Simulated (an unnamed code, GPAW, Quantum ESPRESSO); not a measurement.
# Photoemission of NH bridging a bond of graphene in every 8 sites, part 3 of 9

Aim: core-level components, unfolded bands and work function of NH bridging a bond of graphene in every 8 sites.

unnamed code, Quantum ESPRESSO 7.5 and GPAW 26.7.0; DFT, PBEsol, plane-wave PAW, default files, scalar-relativistic (the session's first sound run).

So far, work function, upper face (eV): step 2 (the plain sheet) 4.34; step 3 (relaxation) 4.49.

### Step 4. Bands, DOS and potential

The main run: bands along the zone's path, the projected DOS and the planar potential. The cell holds 4 small cells, so the bands are unfolded.

The input, input.yaml:

```yaml
crystal:
  lattice:
    - [4.934, 0.0, 0.0]
    - [-2.467, 4.2729693423, 0.0]
    - [0.0, 0.0, 16.3742175705]
  atoms:
    - { symbol: H, position: [1.0011539161, 0.4178378095, 0.5458534287], spin: 0.3 }
    - { symbol: "N", position: [1.0009517497, 0.2247541941, 0.5214132435], spin: 0.3 }
    - { symbol: C, position: [0.3393374962, 0.6577988713, 0.4276197692], spin: 0.3 }
    - { symbol: C, position: [0.1679284614, 0.8193517277, 0.4284762834] }
    - { symbol: C, position: [0.6626385087, 0.3194437092, 0.4276571683], spin: 0.3 }
    - { symbol: C, position: [0.8341154011, 0.6523821001, 0.4284548667], spin: 0.3 }
    - { symbol: C, position: [0.3402335401, 0.151158665, 0.4276398298], spin: 0.3 }
    - { symbol: C, position: [0.8267644933, 0.1480059872, 0.4423614471], spin: 0.3 }
    - { symbol: C, position: [0.6617789415, 0.8118302471, 0.4276251545], spin: 0.3 }
    - { symbol: C, position: [0.1752199008, 0.3222929966, 0.4424048399], spin: 0.3 }
magnetization:
  spin_polarized: true
kpoints:
  mp_grid: { grid: [12, 12, 1] }
scf:
  occupations: { method: fermi_dirac, width: 0.03 }
  n_extra_bands: 10
hamiltonian:
  xc: pbesol
  pseudopotentials: { kind: paw }
output:
  forces: true
  write_potential: true
  volumetric_format: []
  efg: { contact_densities: true }
  dos:
    projected: true
    de: 0.05
    e_range: [-30, 12]
    method: { smearing: { sigma: 0.15, scheme: gaussian } }
  eigenstates:
    kpoints:
      - [-0.33333333, -0.33333333, 0.0]
      - [-0.36666667, -0.36666667, 0.0]
      - [-0.4, -0.4, 0.0]
      - [-0.43333333, -0.43333333, 0.0]
      - [-0.46666667, -0.46666667, 0.0]
      - [0.5, 0.5, 0.0]
      # [... 39 more points ...]
      - [-0.26666667, -0.46666667, 0.0]
      - [-0.3, -0.4, 0.0]
    e_range: [-10.0, 5.0]
    unfold: { supercell_matrix: [[2, 0, 0], [0, 2, 0], [0, 0, 1]] }
efield:
  axis: 3
  dipole_correction: true
```

On the command line:

```console
$ dft run input.yaml --threads 8 --pin off --max-ram 22528MiB --backend cpu --events-out ev --progress --plain --runs-dir out
```

Numbers of over 12 decimals in the logs are rounded to 6 here.

What it wrote:

```text
[...]
Crystal: 10 atoms, lattice volume = 345.215 Å³
Basis set: ecut = 420 eV, 6745 PW (Γ), exchange–correlation on 72×72×240 points (8 copies of the dense FFT grid, shifted against one another)
Bands: 29, of which v1, the nominal top of the filled ones, is band 19 counted from 1 (18 counted from 0)
Symmetry: 1 space group operations
k-points: 74 of 144 (time reversal used)
[...]
Starting moments: Σ|m| = 2.7 μB on 9 of 10 sites
[...]
SCF iter   1: F=—  HF=-2369.782732 eV  |F-HF|=—  |Δ(HF+E_count)|=         —  Δρ=3.86e-2 (↑2.83e-2 ↓3.86e-2)  dr2=1.25e1  dr2_m=4.26e-1  M=0.028 μB ∫|m|=0.150 μB  β_m=0.30  ethr=3.10e-3  p=-0.000 e·Å  D=-9.48e-8 V/Å  ΔV_dip=0.00 eV  dr2_dipole=3.38e-3  V_vac-E_F(+/−)=8.30/8.30 eV  ⟨swp⟩=9.6  Hψ=26512  notcnv=0  defer=1
[...]
SCF iter   8: F=—  HF=-2365.365684 eV  |F-HF|=—  |Δ(HF+E_count)|=   2.83e-3  Δρ=1.08e-3 (↑1.04e-3 ↓1.08e-3)  dr2=7.31e-5  dr2_m=3.54e-3  M=0.002 μB ∫|m|=0.036 μB  β_m=0.65  ethr=5.76e-7  p=-0.022 e·Å  D=-1.14e-2 V/Å  ΔV_dip=0.19 eV  dr2_dipole=3.35e-7  V_vac-E_F(+/−)=4.50/4.31 eV  ⟨swp⟩=2.2  Hψ=6031  notcnv=0  defer=530
density mixer auto → msr1: gapped (density of states about μ 0.19 of a free-electron gas's, 50 screened modes)
SCF iter   9: F=—  HF=-2365.368654 eV  |F-HF|=—  |Δ(HF+E_count)|=   2.97e-3  Δρ=9.49e-5 (↑9.49e-5 ↓9.10e-5)  dr2=1.85e-5  dr2_m=2.38e-5  M=-0.000 μB ∫|m|=0.016 μB  β_m=0.72  ethr=1.92e-7  p=-0.021 e·Å  D=-1.12e-2 V/Å  ΔV_dip=0.18 eV  dr2_dipole=5.45e-7  V_vac-E_F(+/−)=4.49/4.30 eV  ⟨swp⟩=3.2  Hψ=9189  notcnv=0  defer=530
[...]
SCF iter  17: F=-2365.368691 eV  HF=-2365.368691 eV  |F-HF|=1.23e-10  |Δ(HF+E_count)|=  1.21e-10  Δρ=1.58e-7 (↑1.38e-7 ↓1.58e-7)  dr2=1.94e-10  dr2_m=3.58e-11  M=0.000 μB ∫|m|=0.000 μB  ethr=1.61e-12  p=-0.022 e·Å  D=-1.13e-2 V/Å  ΔV_dip=0.18 eV  dr2_dipole=2.08e-14  V_vac-E_F(+/−)=4.49/4.30 eV  ⟨swp⟩=5.5  Hψ=23523  notcnv=0
SCF 1 converged in 17 iterations: F = -2365.368691 eV  dr2 = 1.94e-10
[...]
efield: sawtooth ramp at fractional position 0.9367 (kept from the solve that this one continues, or follows in the run), width 0.1000; the density the first Hamiltonian is built on has a dipole p = -0.022 e·Å; the dipole correction subtracts the counter field D = -1.13e-2 V/Å, which shifts the + side's vacuum level by +0.18 eV against the − side's; the planar-averaged density in the ramp window peaks in size at 9.3e-7 e/Å³
SCF converged after 17 iterations
Magnetization: 0.0000 μB (19.0000 up, 19.0000 down)
Absolute magnetization: 0.0000 μB (∫|ρ↑−ρ↓|, with the PAW one-centre terms)
[...]
Per-site moments (μB) at R_I (Å): [(1.1849135197666683e-7, 0.426053), (3.2570296370644206e-7, 0.426053), (4.407461601275061e-7, 0.568524), (3.8744176909751027e-7, 0.585015), (-3.1997961774619836e-7, 0.568454), (-4.553176139137202e-8, 0.584977), (2.3084264121958346e-7, 0.568454), (5.695369922975828e-7, 0.599791), (-5.648790127815937e-7, 0.568524), (-2.5457963863726286e-7, 0.599781)]
Free energy (F): -2365.368691 eV
[...]
Internal energy: -2365.368254 eV  (E = F + TS)
E sigma→0 (E₀):  -2365.368473 eV
Entropy (-TS):   -0.000437 eV (-0.044 meV/atom)
Fermi energy:    -1.730227 eV
Dipole field:    D = -0.011275 V/Å  (p = -0.021510 e·Å, saw-weighted, corrected)
Work function:   Φ+ = 4.4852 eV   Φ− = 4.3006 eV
[...]
--- Forces (eV/Å), atoms counted from 1 ---
  atom   1  H      0.00735638    -0.02222851    -0.01414439
  atom   2  N     -0.00785409     0.02081048    -0.04510163
  atom   3  C     -0.06616818     0.00279389    -0.02037115
  atom   4  C      0.10808502     0.05367225     0.01383439
  atom   5  C      0.03953888     0.05806290    -0.03402563
  atom   6  C     -0.10499175    -0.05956171     0.02355904
  atom   7  C     -0.02296758    -0.06275148    -0.00915087
  atom   8  C     -0.08535672    -0.03613281     0.05762597
  atom   9  C      0.05569861    -0.00341323    -0.01370671
  atom  10  C      0.07665449     0.04874618     0.04148002
  max |Σ_I F_I| component: 4.94e-6 eV/Å
[...]
atom   1  H  V_zz =    +3.305994   η = 0.0162   by run symmetry: allowed
            electrostatic potential = -30.266296 V   contact ρ = 3.078753 e/Å³   contact ρ_s (e/Å³): all electrons +0.000001, valence +0.000001
  atom   2  N  V_zz =    +7.335656   η = 0.8034   by run symmetry: allowed
[...]
atom   3  C  V_zz =    +1.984628   η = 0.4138   by run symmetry: allowed
[...]
atom   4  C  V_zz =    +2.022780   η = 0.0664   by run symmetry: allowed
[...]
atom   5  C  V_zz =    +1.987349   η = 0.4145   by run symmetry: allowed
[...]
atom   6  C  V_zz =    +2.020339   η = 0.0669   by run symmetry: allowed
[...]
atom   7  C  V_zz =    +2.066132   η = 0.3419   by run symmetry: allowed
[...]
atom   8  C  V_zz =    +2.298097   η = 0.3398   by run symmetry: allowed
[...]
atom   9  C  V_zz =    +2.067996   η = 0.3419   by run symmetry: allowed
[...]
atom  10  C  V_zz =    +2.291986   η = 0.3425   by run symmetry: allowed
[...]
--- Band table (eV; the first three rows and the last of 148) ---
  k-point 0 ↑: bands = [... 15 lower, -5.2747, -4.2145, -3.7533, -2.7205, -1.2152, 0.6309, 1.7845, 2.0700, ... 6 higher]
  k-point 1 ↑: bands = [... 15 lower, -5.2751, -4.2705, -3.9048, -2.6933, -1.1583, 0.6925, 1.8378, 2.1507, ... 6 higher]
  k-point 2 ↑: bands = [... 15 lower, -5.4016, -4.5227, -4.1148, -2.6699, -1.0480, 0.9065, 1.9935, 2.3614, ... 6 higher]
  k-point 73 ↓: bands = [... 15 lower, -7.0091, -5.1767, -4.1743, -2.6584, -0.9732, 2.0963, 3.2016, 3.8946, ... 6 higher]
```

Elapsed: 50 s, on 8 threads of Intel Xeon Platinum 8259CL at 2.50GHz (Skylake/Cascade Lake), shared host; peak memory 1.7 GiB.

This step gave:

```yaml
free_energy: -2365.3687 eV
energy_at_zero_smearing: -2365.3685 eV
fermi_energy: -1.730 eV
zero_of_energy: valence-band maximum
share_of_occupied_states_in_no_projected_shell: 0.0067 of the occupied states in the window
work_function_upper_face: 4.485 eV
work_function_lower_face: 4.301 eV
```

A(k,E), total, spin up over k along the path and E. Zero: top of the filled bands on the mesh.

Values in eV⁻¹, 12 rows by 16 columns, each cell a mean:
```
0.17 0.23 0.28 0.18 0.18 0.64 1.04 0.90 0.43 0.27 0.34 0.11 0.15 0.08 0.16 0.17
0.02 0.01 0.01 0.01 0.02 0.04 0.04 0.05 0.07 0.02 0.15 0.27 0.03 0.07 0.01 0.02
0.50 0.39 0.21 0.08 0.04 0.07 0.07 0.06 0.01 0.00 0.00 0.25 0.27 0.04 0.16 0.51
0.02 0.04 0.02 0.00 0.00 0.01 0.04 0.01 0.00 0.00 0.00 0.01 0.28 0.76 0.85 0.05
0.43 0.37 0.15 0.09 0.08 0.05 0.07 0.05 0.01 0.01 0.01 0.16 0.49 0.21 0.05 0.41
0.21 0.21 0.25 0.15 0.17 0.44 0.65 0.59 0.38 0.12 0.28 0.49 0.10 0.15 0.15 0.22
0.31 0.21 0.25 0.24 0.21 0.61 0.92 0.73 0.30 0.34 0.24 0.07 0.13 0.17 0.26 0.35
0.07 0.11 0.17 0.22 0.73 0.76 0.17 0.40 0.92 0.62 0.39 0.23 0.07 0.08 0.16 0.05
0.13 0.21 0.26 0.73 0.51 0.33 0.20 0.24 0.31 0.68 0.69 0.40 0.42 0.38 0.16 0.11
0.06 0.10 0.22 0.77 0.90 0.48 0.45 0.44 0.76 0.53 0.39 0.68 0.68 0.62 0.12 0.06
0.11 0.15 0.67 0.47 0.19 0.30 0.26 0.28 0.10 0.40 0.05 0.15 0.17 0.36 0.24 0.08
0.14 0.43 0.51 0.32 0.06 0.04 0.01 0.01 0.08 0.19 0.33 0.03 0.01 0.02 0.60 0.18
```
Columns: k along the path (Å⁻¹) from 0 to 4.02; rows upwards: E (eV) from -9.62 to 3.98.

A(k,E), total, spin dn over k along the path and E. Zero: top of the filled bands on the mesh.

Values in eV⁻¹, 12 rows by 16 columns, each cell a mean:
```
0.17 0.23 0.28 0.18 0.18 0.64 1.04 0.90 0.43 0.27 0.34 0.11 0.15 0.08 0.16 0.17
0.02 0.01 0.01 0.01 0.02 0.04 0.04 0.05 0.07 0.02 0.15 0.27 0.03 0.07 0.01 0.02
0.50 0.39 0.21 0.08 0.04 0.07 0.07 0.06 0.01 0.00 0.00 0.25 0.27 0.04 0.16 0.51
0.02 0.04 0.02 0.00 0.00 0.01 0.04 0.01 0.00 0.00 0.00 0.01 0.28 0.76 0.85 0.05
0.43 0.37 0.15 0.09 0.08 0.05 0.07 0.05 0.01 0.01 0.01 0.16 0.49 0.21 0.05 0.41
0.21 0.21 0.25 0.15 0.17 0.44 0.65 0.59 0.38 0.12 0.28 0.49 0.10 0.15 0.15 0.22
0.31 0.21 0.25 0.24 0.21 0.61 0.92 0.73 0.30 0.34 0.24 0.07 0.13 0.17 0.26 0.35
0.07 0.11 0.17 0.22 0.73 0.76 0.17 0.40 0.92 0.62 0.39 0.23 0.07 0.08 0.16 0.05
0.13 0.21 0.26 0.73 0.51 0.33 0.20 0.24 0.31 0.68 0.69 0.40 0.42 0.38 0.16 0.11
0.06 0.10 0.22 0.77 0.90 0.48 0.45 0.44 0.76 0.53 0.39 0.68 0.68 0.62 0.12 0.06
0.11 0.15 0.67 0.47 0.19 0.30 0.26 0.28 0.10 0.40 0.05 0.15 0.17 0.36 0.24 0.08
0.14 0.43 0.51 0.32 0.06 0.04 0.01 0.01 0.08 0.19 0.33 0.03 0.01 0.02 0.60 0.18
```
Columns: k along the path (Å⁻¹) from 0 to 4.02; rows upwards: E (eV) from -9.62 to 3.98.

Peaks of A(k,E) at the labelled points: for each region the eleven nearest the zero at most, each over 6 % of that point's highest, less those above the energy where the solved bands run out; weight and spread sum the levels within three half widths or 0.3 eV, so near peaks share levels. Peaks of the spectral function:

| point | weight on | E (eV) | A (1/eV) | weight near the peak | rms spread of levels (eV) |
| --- | --- | --- | --- | --- | --- |
| K | total | -9 | 2.401 | 0.378 | 0 |
| K | total | -8.46 | 0.752 | 0.118 | 0 |
| K | total | -7.4 | 0.799 | 0.124 | 0 |
| K | total | -5.92 | 0.945 | 0.144 | 0 |
| K | total | -5.58 | 0.938 | 0.143 | 0 |
| K | total | -3.4 | 4.58 | 0.72 | 0 |
| K | total | -2.72 | 3.506 | 0.546 | 0 |
| K | total | -1.24 | 7.946 | 1.262 | 0 |
| K | total | 1.44 | 8.61 | 1.356 | 0 |
| Γ | total | -7.16 | 6.699 | 1.06 | 0 |
| Γ | total | -6.64 | 1.277 | 0.192 | 0.006 |
| Γ | total | -5.72 | 1.444 | 0.22 | 0 |
| Γ | total | -5.04 | 3.655 | 0.577 | 0 |
| Γ | total | -3.48 | 11.49 | 2.116 | 0.021 |
| Γ | total | -2.4 | 4.74 | 0.734 | 0 |
| Γ | total | -1.94 | 5.474 | 0.851 | 0 |
| Γ | total | 0.6 | 1.667 | 0.262 | 0 |
| Γ | total | 3.6 | 11.51 | 2.074 | 0.097 |
| Γ | total | 3.88 | 2.496 | 3.902 | 0.27 |
| M | total | -8.06 | 2.529 | 0.398 | 0 |
| M | total | -7.16 | 0.709 | 0.095 | 0 |
| M | total | -6.64 | 10 | 1.584 | 0.001 |
| M | total | -5.72 | 6.571 | 1.027 | 0 |
| M | total | -5.04 | 1.436 | 0.221 | 0 |
| M | total | -3.5 | 1.812 | 0.289 | 0.006 |
| M | total | -2.4 | 1.457 | 0.228 | 0 |
| M | total | -0.92 | 7.331 | 1.193 | 0 |
| M | total | 0.6 | 8.137 | 1.289 | 0 |
| M | total | 3.88 | 2.283 | 0.47 | 0.138 |

The DOS has structure finer than the step of the table below, so its rows give means over 1 eV, whole bins alone (the curve runs from -23.1 to 6.65 eV). Peaks (eV: height): total -20.9: 4.91, -18.0: 5.57, -15.2: 4.47, -6.6: 5.23; C 2p -7.1: 3.58, -6.6: 4.53, -5.0: 3.60, -3.4: 2.51; N 2p -5.7: 0.614, -5.1: 0.577, -3.3: 0.713, -2.5: 1.58; C 2s -21.0: 2.06, -18.0: 3.60, -16.6: 0.950, -15.2: 2.11; N 2s -20.9: 1.19, -17.9: 0.283, -15.1: 0.316, -2.6: 0.324.

Table of DOS by E, zero at the top of the filled bands on the mesh; means over each step; values in states/eV/cell:

| E (eV) | total | C 2p | N 2p | C 2s | N 2s | H 1s |
| --- | --- | --- | --- | --- | --- | --- |
| -22 | 0.00587 | 7.2e-4 | 3.7e-4 | 0.00327 | 0.00121 | 2.3e-4 |
| -21 | 1.99 | 0.429 | 0.133 | 0.863 | 0.467 | 0.0805 |
| -20 | 2.3e-4 | 5.9e-5 | 1.6e-5 | 8.4e-5 | 5.7e-5 | 9.5e-6 |
| -19 | 0.00277 | 7.7e-4 | 2.6e-5 | 0.00189 | 3.3e-5 | 4.7e-6 |
| -18 | 2.05 | 0.563 | 0.0206 | 1.32 | 0.1000 | 0.0138 |
| -17 | 1.05 | 0.397 | 0.00625 | 0.604 | 0.0254 | 0.00457 |
| -16 | 0.704 | 0.292 | 0.00462 | 0.382 | 0.0133 | 0.00263 |
| -15 | 2.12 | 0.905 | 0.0319 | 1.01 | 0.116 | 0.0280 |
| -14 | 1.26 | 0.579 | 0.0398 | 0.476 | 0.106 | 0.0398 |
| -13 | 1.51 | 0.832 | 0.0569 | 0.477 | 0.0824 | 0.0417 |
| -12 | 1.82 | 1.00 | 0.116 | 0.499 | 0.104 | 0.0748 |
| -11 | 1.57 | 0.964 | 0.122 | 0.364 | 0.0460 | 0.0544 |
| -10 | 1.65 | 1.13 | 0.146 | 0.288 | 0.0228 | 0.0493 |
| -9 | 1.90 | 1.40 | 0.169 | 0.256 | 0.0153 | 0.0460 |
| -8 | 2.30 | 1.73 | 0.254 | 0.221 | 0.0106 | 0.0668 |
| -7 | 3.86 | 3.26 | 0.291 | 0.173 | 0.0277 | 0.0573 |
| -6 | 3.18 | 2.64 | 0.358 | 0.105 | 0.0189 | 0.0266 |
| -5 | 3.37 | 2.83 | 0.384 | 0.0612 | 0.0346 | 0.0343 |
| -4 | 1.74 | 1.45 | 0.194 | 0.0299 | 0.0313 | 0.0273 |
| -3 | 2.83 | 1.74 | 0.852 | 0.0284 | 0.151 | 0.0292 |
| -2 | 1.71 | 1.10 | 0.508 | 0.0126 | 0.0732 | 0.00623 |
| -1 | 1.15 | 0.928 | 0.201 | 0.00756 | 0.00131 | 0.00213 |
| 0 | 0.381 | 0.311 | 0.0580 | 0.00298 | 0.00185 | 0.00135 |
| 1 | 1.15 | 0.958 | 0.135 | 0.0132 | 0.0130 | 0.00677 |
| 2 | 0.635 | 0.556 | 0.0462 | 0.00619 | 0.00496 | 0.00169 |
| 3 | 0.955 | 0.799 | 0.0474 | 0.0110 | 0.0116 | 0.0189 |
| 4 | 2.95 | 1.30 | 0.263 | 0.0425 | 0.0811 | 0.173 |
| 5 | 3.26 | 0.608 | 0.141 | 0.0191 | 0.0410 | 0.255 |
| 6 | 3.85 | 0.671 | 0.0946 | 0.0472 | 0.0441 | 0.172 |

Sums over each group's atoms; a table of it gives point samples, which can step over narrow peaks. DOS of the group against E, zero at the top of the filled bands on the mesh; values in states/eV:

| E (eV) | next shell: C 2p | centre: C 2p | centre: N 2p | centre: C 2s | next shell: C 2s | centre: N 2s | centre: H 1s |
| --- | --- | --- | --- | --- | --- | --- | --- |
| -22 | 0 | 0 | 0 | 0 | 0 | 0 | 0 |
| -21 | 0.241 | 0.659 | 0.270 | 1.42 | 0.266 | 0.951 | 0.163 |
| -20 | 0 | 0 | 0 | 0 | 0 | 0 | 0 |
| -19 | 0 | 0 | 0 | 0 | 0 | 0 | 0 |
| -18 | 0.340 | 0.791 | 0.0424 | 0.925 | 1.75 | 0.219 | 0.0303 |
| -17 | 0.193 | 0.212 | 0.00665 | 0.220 | 0.402 | 0.0223 | 0.00409 |
| -16 | 0.128 | 0.114 | 0.00334 | 0.114 | 0.200 | 0.00829 | 0.00165 |
| -15 | 0.541 | 0.549 | 0.0387 | 0.576 | 0.614 | 0.165 | 0.0397 |
| -14 | 0.259 | 0.249 | 0.0328 | 0.231 | 0.238 | 0.0901 | 0.0319 |
| -13 | 0.400 | 0.424 | 0.0531 | 0.243 | 0.231 | 0.0683 | 0.0365 |
| -12 | 0.457 | 0.528 | 0.135 | 0.273 | 0.220 | 0.134 | 0.0939 |
| -11 | 0.382 | 0.415 | 0.104 | 0.166 | 0.158 | 0.0378 | 0.0463 |
| -10 | 0.441 | 0.469 | 0.109 | 0.109 | 0.139 | 0.0167 | 0.0378 |
| -9 | 0.807 | 0.725 | 0.181 | 0.137 | 0.136 | 0.0189 | 0.0542 |
| -8 | 0.816 | 0.827 | 0.268 | 0.110 | 0.0972 | 0.0101 | 0.0747 |
| -7 | 1.67 | 1.66 | 0.300 | 0.0783 | 0.0816 | 0.0252 | 0.0678 |
| -6 | 1.44 | 1.39 | 0.348 | 0.0589 | 0.0565 | 0.0194 | 0.0231 |
| -5 | 1.80 | 1.53 | 0.485 | 0.0367 | 0.0295 | 0.0419 | 0.0368 |
| -4 | 0.621 | 0.620 | 0.132 | 0.0146 | 0.0120 | 0.0233 | 0.0244 |
| -3 | 0.706 | 0.609 | 0.560 | 0.00902 | 0.00904 | 0.0860 | 0.0153 |
| -2 | 0.507 | 0.482 | 0.305 | 0.00345 | 0.00273 | 0.0403 | 0.00411 |
| -1 | 0.701 | 0.397 | 0.236 | 0.00622 | 0.00224 | 5.3e-4 | 0.00222 |
| 0 | 0.0802 | 0.0476 | 0.0245 | 0.00112 | 1.5e-4 | 8.2e-4 | 6.5e-4 |
| 1 | 0.699 | 0.418 | 0.158 | 0.0139 | 0.00281 | 0.0167 | 0.00892 |
| 2 | 0.256 | 0.168 | 0.0374 | 0.00339 | 0.00153 | 0.00348 | 8.1e-4 |
| 3 | 0.383 | 0.289 | 0.0373 | 0.00633 | 0.00367 | 0.00999 | 0.0155 |
| 4 | 0.949 | 0.830 | 0.385 | 0.0542 | 0.0125 | 0.113 | 0.191 |
| 5 | 0.327 | 0.291 | 0.151 | 0.0137 | 0.00677 | 0.0451 | 0.296 |
| 6 | 0.505 | 0.288 | 0.0946 | 0.0332 | 0.0126 | 0.0398 | 0.139 |

This run's widths, added to any smearing of the DOS itself: Gaussian 0.45 eV, Lorentzian 0.2 eV plus 0.08 an eV of depth. Table of intensity by binding energy, zero at the top of the filled bands on the mesh; values in % of the maximum within 13 eV:

| binding energy (eV) | 21.2 eV | 40.8 eV | 1486.7 eV | 5950 eV | 8047.8 eV |
| --- | --- | --- | --- | --- | --- |
| -1 | 2.47 | 2.67 | 2.06 | 1.90 | 1.89 |
| 0 | 10.2 | 9.95 | 3.83 | 3.15 | 3.11 |
| 1 | 39.5 | 37.9 | 9.29 | 6.51 | 6.31 |
| 2 | 54.4 | 59.4 | 30.9 | 27.3 | 27.0 |
| 3 | 77.4 | 85.3 | 49.6 | 44.6 | 44.3 |
| 4 | 60.8 | 56.1 | 24.6 | 21.1 | 20.8 |
| 5 | 94.8 | 85.2 | 30.8 | 25.1 | 24.6 |
| 6 | 94.9 | 84.7 | 34.6 | 28.9 | 28.5 |
| 7 | 93.9 | 82.3 | 42.3 | 37.0 | 36.6 |
| 8 | 65.2 | 60.7 | 44.7 | 41.0 | 40.8 |
| 9 | 50.1 | 49.4 | 50.7 | 48.1 | 47.9 |
| 10 | 34.0 | 42.0 | 58.1 | 56.3 | 56.2 |
| 11 | - | 39.5 | 74.2 | 73.0 | 73.0 |
| 12 | - | 38.7 | 93.5 | 93.1 | 93.0 |
| 13 | - | 34.8 | 100 | 100 | 100 |
| 14 | - | 30.3 | 105 | 105 | 105 |
| 15 | - | 30.3 | 119 | 120 | 120 |
| 16 | - | 24.1 | 101 | 102 | 102 |
| 17 | - | 22.2 | 103 | 104 | 104 |
| 18 | - | 22.9 | 116 | 117 | 117 |
| 19 | - | 13.4 | 67.0 | 67.8 | 67.8 |
| 20 | - | 12.8 | 64.1 | 65.0 | 65.1 |
| 21 | - | 19.1 | 98.8 | 100 | 100 |
| 22 | - | 10.5 | 54.0 | 54.8 | 54.9 |
| 23 | - | 4.67 | 22.9 | 23.2 | 23.2 |

Maxima picked by a test of local sharpness, so broad peaks and shoulders can be missing; peaks within 0.45 eV of a curve's cut are left out. Valence peaks, by row:

| photon energy (eV) | binding energy (eV) | height (% of the maximum within 13 eV) | main shell | its share (%) |
| --- | --- | --- | --- | --- |
| 21.2 | 6.724 | 97.64 | C 2p | 85.37 |
| 21.2 | 5.324 | 100 | C 2p | 81.6 |
| 21.2 | 2.624 | 85.02 | C 2p | 55.72 |
| 21.2 | 0.9738 | 39.63 | C 2p | 75.23 |
| 40.8 | 20.97 | 19.16 | C 2s | 32.64 |
| 40.8 | 17.82 | 23.29 | C 2s | 49.99 |
| 40.8 | 15.12 | 30.44 | C 2p | 45.95 |
| 40.8 | 6.724 | 85.13 | C 2p | 72.7 |
| 40.8 | 5.324 | 90.37 | C 2p | 66.91 |
| 40.8 | 2.624 | 100 | N 2p | 58.63 |
| 1487 | 20.97 | 98.97 | C 2s | 50.7 |
| 1487 | 17.87 | 117.2 | C 2s | 83.32 |
| 1487 | 15.17 | 121.3 | C 2s | 79.41 |
| 1487 | 13.57 | 108.5 | C 2s | 70.69 |
| 1487 | 2.624 | 65.53 | N 2s | 76.51 |
| 5950 | 20.97 | 100.5 | C 2s | 50.21 |
| 5950 | 17.87 | 118.4 | C 2s | 83.47 |
| 5950 | 15.17 | 122.1 | C 2s | 79.78 |
| 5950 | 13.62 | 108.9 | C 2s | 71.25 |
| 5950 | 2.624 | 59.97 | N 2s | 86.81 |
| 8048 | 20.97 | 100.7 | C 2s | 50.12 |
| 8048 | 17.87 | 118.4 | C 2s | 83.46 |
| 8048 | 15.17 | 122.2 | C 2s | 79.78 |
| 8048 | 13.62 | 108.9 | C 2s | 71.25 |
| 8048 | 2.624 | 59.65 | N 2s | 87.64 |

From the Fermi level. The planar mean, electrostatic potential by z:

| z (Å) | planar mean, electrostatic potential (eV) |
| --- | --- |
| 0.0 | 4.37 |
| 0.5 | 4.31 |
| 1.0 | 4.30 |
| 1.5 | 4.30 |
| 2.0 | 4.30 |
| 2.5 | 4.30 |
| 3.0 | 4.30 |
| 3.5 | 4.30 |
| 4.0 | 4.30 |
| 4.5 | 4.29 |
| 5.0 | 4.23 |
| 5.5 | 3.92 |
| 6.0 | 2.25 |
| 6.5 | -7.71 |
| 7.0 | -26.6 |
| 7.5 | -13.5 |
| 8.0 | -0.543 |
| 8.5 | -0.284 |
| 9.0 | 1.36 |
| 9.5 | 3.99 |
| 10.0 | 4.40 |
| 10.5 | 4.47 |
| 11.0 | 4.48 |
| 11.5 | 4.48 |
| 12.0 | 4.48 |
| 12.5 | 4.49 |
| 13.0 | 4.49 |
| 13.5 | 4.49 |
| 14.0 | 4.49 |
| 14.5 | 4.49 |
| 15.0 | 4.49 |
| 15.5 | 4.47 |
| 16.0 | 4.41 |

(Continued in part 4 of 9.)

[Logs are printed without paths, hosts, clocks, repeated set-up lines and the standing remarks that a program may print on its own settings, such as how far it seeks lower states.]

[Hosts, paths, dates, database ids (printed as entryN), source tags and the programs' standing remarks are cut or masked in the printed files.]

[Maps of the electrostatic potential energy from the unnamed code leave out the sawtooth potential of an applied field or a dipole correction, so their vacuum need not be flat; work functions include it.]
